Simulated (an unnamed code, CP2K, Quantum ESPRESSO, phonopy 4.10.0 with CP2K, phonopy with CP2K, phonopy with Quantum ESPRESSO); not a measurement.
# WS2 (P-3m1): what a setting does to phonons from forces, part 3 of 3

Aim: how the phonons of WS2 (P-3m1) from displaced cells move with one setting.

Quantum ESPRESSO 7.5; DFT LDA, scalar-relativistic, plane waves, JTH PAW pseudopotentials (first level; the others are named where they enter).

So far, highest optical zone-centre mode (no LO-TO term) (cm⁻¹): step 5 (force constants by phonopy, Quantum ESPRESSO LDA (own cell)) 388; step 10 (force constants by phonopy, shift 0.001 Å, LDA, phonopy 4.10.0 with CP2K) 359; step 13 (from forces to phonons, shift 0.005 Å, LDA, phonopy 4.10.0 with CP2K) 359; step 16 (from forces to phonons, shift 0.05 Å, LDA, phonopy 4.10.0 with CP2K) 359; step 19 (from forces to phonons, shift 0.1 Å, LDA, phonopy 4.10.0 with CP2K) 358.

## 21. Displaced cells, shift 0.2 Å

Level of this step: DFT LDA, Gaussian and plane waves, DZVP-MOLOPT-SR-GTH basis, GTH pseudopotentials (CP2K).

Input file forces.py:

```python
import os
import numpy as np
from ase.io import read, write
from ase.units import Rydberg
from ase.calculators.cp2k import CP2K
from glob import glob

INP = '''&FORCE_EVAL
 &DFT
  &XC
   &XC_FUNCTIONAL PADE
   &END
  &END
  &MGRID
   REL_CUTOFF 60
  &END
  &QS
   EPS_DEFAULT 1E-12
  &END
  &KPOINTS
   SCHEME MONKHORST-PACK 15 15 1
   GAMMA_CENTERED T
  &END
  &SCF
   EPS_SCF 2E-8
   SCF_GUESS ATOMIC
   ADDED_MOS 8
   &DIAGONALIZATION
   &END
   &MIXING
    METHOD BROYDEN_MIXING
    ALPHA 0.2
    NBUFFER 10
   &END
   &SMEAR
    METHOD FERMI_DIRAC
    ELECTRONIC_TEMPERATURE 1160
   &END
  &END
 &END
&END'''

def calculator(label):
    return CP2K(command='mpirun -n 4 cp2k.psmp -s', label=label, xc=None, basis_set='DZVP-MOLOPT-SR-GTH', basis_set_file='BASIS_MOLOPT',
                potential_file='GTH_POTENTIALS', pseudo_potential='GTH-PADE', cutoff=800 * Rydberg, max_scf=200,
                stress_tensor=False, print_level='MEDIUM', inp=INP)

forces = []
for name in sorted(glob('POSCAR-*')):
    atoms = read(name, format='vasp')
    atoms.calc = calculator(name.replace('POSCAR', 'disp'))
    forces.append(atoms.get_forces())
    print(name, 'energy', round(atoms.get_potential_energy(), 6), 'eV  largest force', round(float(abs(forces[-1]).max()), 5), 'eV/A', flush=True)
    atoms.calc.close()
np.save('forces.npy', np.array(forces))
```

Input file POSCAR:

```
W  S 
 1.0000000000000000
     3.1161633114657445    0.0000000000000000    0.0000000000000000
    -1.5580816307328720    2.6986766045041319    0.0000000000000000
     0.0000000000000000    0.0000000000000000   20.0000000000000000
 W   S  
   1   2
Direct
  0.0000000000000000  0.0000000000000000  0.5000000000000000
  0.3333333333333333  0.6666666666666666  0.5795376000000000
  0.6666666666666666  0.3333333333333333  0.4204624000000000
```

Input file displace.py:

```python
import phonopy
from phonopy.interface.calculator import read_crystal_structure, write_supercells_with_displacements

cell, info = read_crystal_structure('POSCAR', interface_mode='vasp')
ph = phonopy.Phonopy(cell, supercell_matrix=[1, 1, 1], primitive_matrix='P')
ph.generate_displacements(distance=0.2, is_diagonal=False)
write_supercells_with_displacements('vasp', ph.supercell, ph.supercells_with_displacements)
ph.save('phonopy_disp.yaml')
print(len(ph.supercells_with_displacements), 'displaced supercells of', len(ph.supercell), 'atoms')
```

Started as:

```console
$ python displace.py
$ python forces.py
```

Output:

```text
POSCAR-001 energy -2416.351729 eV  largest force 2.26045 eV/A
POSCAR-002 energy -2416.108691 eV  largest force 4.35934 eV/A
POSCAR-003 energy -2416.419505 eV  largest force 1.36094 eV/A
POSCAR-004 energy -2416.275419 eV  largest force 2.33732 eV/A
POSCAR-005 energy -2416.314297 eV  largest force 2.81297 eV/A
```

The largest force components lie between 1.4 and 4.4 eV/Å.

## 22. From forces to phonons, shift 0.2 Å

Input file phonons.py:

```python
import numpy as np
import phonopy

ph = phonopy.load('phonopy_disp.yaml', produce_fc=False, is_nac=False)
f = np.load('forces.npy')
ph.forces = f - f.mean(axis=1, keepdims=True)
ph.produce_force_constants()
ph.symmetrize_force_constants()
ph.run_qpoints([[0, 0, 0]])
print('THz', np.round(ph.qpoints.frequencies[0], 3))
ph.set_irreps([0, 0, 0], degeneracy_tolerance=0.05)
ph.show_irreps()
```

Started as:

```console
$ python phonons.py
```

Output:

```text
THz [-0.     0.     0.     7.413  7.413  8.225  8.225 10.576 10.614]

-------------------------------
  Irreducible representations
-------------------------------
q-point: [0. 0. 0.]
Point group: -3m
Point group at q-point: -3m

Original rotation matrices:

     1         2         3         4         5         6
 --------  --------  --------  --------  --------  --------
  1  0  0  -1  0  0   0 -1  0   0  1  0  -1  1  0   1 -1  0
  0  1  0   0 -1  0   1 -1  0  -1  1  0  -1  0  0   1  0  0
  0  0  1   0  0 -1   0  0  1   0  0 -1   0  0  1   0  0 -1

     7         8         9        10        11        12
 --------  --------  --------  --------  --------  --------
[...]
Transformation matrix:

 1.000 -0.000  0.000
 0.000  1.000  0.000
 0.000  0.000  1.000

Rotation matrices after transformation matrix:

     E         i        C3        S6        C3        S6
 --------  --------  --------  --------  --------  --------
[...]
C2'       sgd       C2'       sgd       C2'       sgd
 --------  --------  --------  --------  --------  --------
[...]
1  0  0  -1  0  0   0 -1  0   0  1  0  -1  1  0   1 -1  0
  0  0 -1   0  0  1   0  0 -1   0  0  1   0  0 -1   0  0  1

Character table:

  1 (   0.000): Not found. Try adjusting tolerance value in IRREPS.
    ( 3,   0.0) ( 3, 180.0) ( 0,   0.0) ( 0,   0.0) ( 0,   0.0) ( 0,   0.0)
    ( 1, 180.0) ( 1,   0.0) ( 1, 180.0) ( 1,   0.0) ( 1, 180.0) ( 1,   0.0)

  4 (   7.413): Eu
    ( 2,   0.0) ( 2, 180.0) ( 1, 180.0) ( 1,   0.0) ( 1, 180.0) ( 1,   0.0)
[...]
6 (   8.225): Eg
[...]
8 (  10.576): Not found. Try adjusting tolerance value in IRREPS.
    ( 2,   0.0) ( 0,   0.0) ( 2,   0.0) ( 0,   0.0) ( 2,   0.0) ( 0,   0.0)
    ( 0,   0.0) ( 2,   0.0) ( 0,   0.0) ( 2,   0.0) ( 0,   0.0) ( 2,   0.0)
```

The highest optical mode goes from 388 cm⁻¹ in the first run to 354 cm⁻¹ in the same cell.

## 23. Side by side: Quantum ESPRESSO LDA JTH PAW 40 (own cell) and CP2K LDA DZVP-MOLOPT-SR-GTH 800, shift 0.2 A

Modes are paired by rank here, not by symmetry.

Numbers from this step:

| Property | Result |
| --- | --- |
| root-mean-square difference | 19.56 cm⁻¹ |
| largest difference | 33.88 cm⁻¹ |

Mode numbers are those of the first run; the acoustic modes at Γ are left out. Frequencies side by side, by row:

| q (reciprocal lattice) | mode | Quantum ESPRESSO LDA JTH PAW 40 (own cell) (cm⁻¹) | CP2K LDA DZVP-MOLOPT-SR-GTH 800, shift 0.2 A (cm⁻¹) |
| --- | --- | --- | --- |
| 0 0 0 | 4 | 232.7 | 247.3 |
| 0 0 0 | 5 | 232.7 | 247.3 |
| 0 0 0 | 6 | 278.9 | 274.4 |
| 0 0 0 | 7 | 278.9 | 274.4 |
| 0 0 0 | 8 | 378.9 | 352.8 |
| 0 0 0 | 9 | 387.9 | 354 |

The largest difference on the solved modes is 33.9 cm⁻¹, 8.7 % of the first level's highest frequency, between 388 and 354 cm⁻¹ as paired by rank.

## 24. The ladder

Results are set side by side.

Optical modes at the zone centre, no LO-TO term. Levels:

| level | volume (Å³/atom) | highest (cm⁻¹) | median (cm⁻¹) | lowest optical (cm⁻¹) | imaginary modes |
| --- | --- | --- | --- | --- | --- |
| Quantum ESPRESSO LDA JTH PAW 40 (own cell) | 56.06 | 387.9 | 278.9 | 232.7 | 0 |
| CP2K LDA DZVP-MOLOPT-SR-GTH 800, shift 0.02 A | 56.06 | 359.4 | 273.9 | 216.2 | 0 |
| CP2K LDA DZVP-MOLOPT-SR-GTH 800, shift 0.001 A | 56.06 | 359.5 | 273.9 | 215 | 0 |
| CP2K LDA DZVP-MOLOPT-SR-GTH 800, shift 0.005 A | 56.06 | 359.4 | 273.9 | 215.1 | 0 |
| CP2K LDA DZVP-MOLOPT-SR-GTH 800, shift 0.05 A | 56.06 | 359.2 | 274 | 220.9 | 0 |
| CP2K LDA DZVP-MOLOPT-SR-GTH 800, shift 0.1 A | 56.06 | 358.3 | 274.2 | 229.3 | 0 |
| CP2K LDA DZVP-MOLOPT-SR-GTH 800, shift 0.2 A | 56.06 | 354 | 274.4 | 247.3 | 0 |

The highest mode spans 354.0 to 387.9 cm⁻¹ over the rows.

## 25. What came out

| Quantity | Value |
| --- | --- |
| space group after relaxation | P-3m1 |
| highest and lowest optical mode, Quantum ESPRESSO LDA JTH PAW 40 (own cell) | 388 and 233 cm⁻¹ |
| highest and lowest optical mode, CP2K LDA DZVP-MOLOPT-SR-GTH 800, shift 0.02 A | 359 and 216 cm⁻¹ |
| highest and lowest optical mode, CP2K LDA DZVP-MOLOPT-SR-GTH 800, shift 0.001 A | 360 and 215 cm⁻¹ |
| highest and lowest optical mode, CP2K LDA DZVP-MOLOPT-SR-GTH 800, shift 0.005 A | 359 and 215 cm⁻¹ |
| highest and lowest optical mode, CP2K LDA DZVP-MOLOPT-SR-GTH 800, shift 0.05 A | 359 and 221 cm⁻¹ |
| highest and lowest optical mode, CP2K LDA DZVP-MOLOPT-SR-GTH 800, shift 0.1 A | 358 and 229 cm⁻¹ |
| highest and lowest optical mode, CP2K LDA DZVP-MOLOPT-SR-GTH 800, shift 0.2 A | 354 and 247 cm⁻¹ |
| highest optical zone-centre mode (no LO-TO term) (first level) | 387.9 cm⁻¹ |

**Reading.** Beside shift 0.02 A, shift 0.001 A and shift 0.005 A hold all modes within the tolerance of 4 cm⁻¹, while shift 0.2 A moves one by 31.1 cm⁻¹. Against the plane-wave reference shift 0.02 A misses by 4.9 % of its highest frequency (root mean square), an offset that the series doesn't resolve (program, basis, potentials). With Quantum ESPRESSO LDA the optical modes of WS2 at the zone centre run from 233 to 388 cm⁻¹, so it is stable at Γ. No row of the table has an imaginary mode at the zone centre; other wavevectors were not solved. All members share one cell. Only the limit of small shifts gives harmonic frequencies; anharmonic terms grow as the square of the shift, soonest in soft modes. Linewidths and thermal expansion are left out. Spin-orbit coupling is left out, which can matter for the heavy elements here. The sheet is repeated along c with vacuum between and no cut of the Coulomb interaction. In a metal the frequencies hang on the k mesh and the smearing, most of all near Kohn anomalies. The unnamed code's run uses PAW files made for PBE under another functional. The sheet was typed on a prototype. The electrons are smeared by 0.0999611 eV in the forces, which acts like an electron temperature; in a metal or semimetal, modes can move by several per cent with it and with the k mesh.

[Host names and launcher messages were left out of these logs when they were recorded.]

[Logs are printed without paths, hosts, clocks, repeated set-up lines and the standing remarks that a program may print on its own settings, such as how far it seeks lower states.]

[Hosts, paths, dates, database ids (printed as entryN), source tags and the programs' standing remarks are cut or masked in the printed files.]
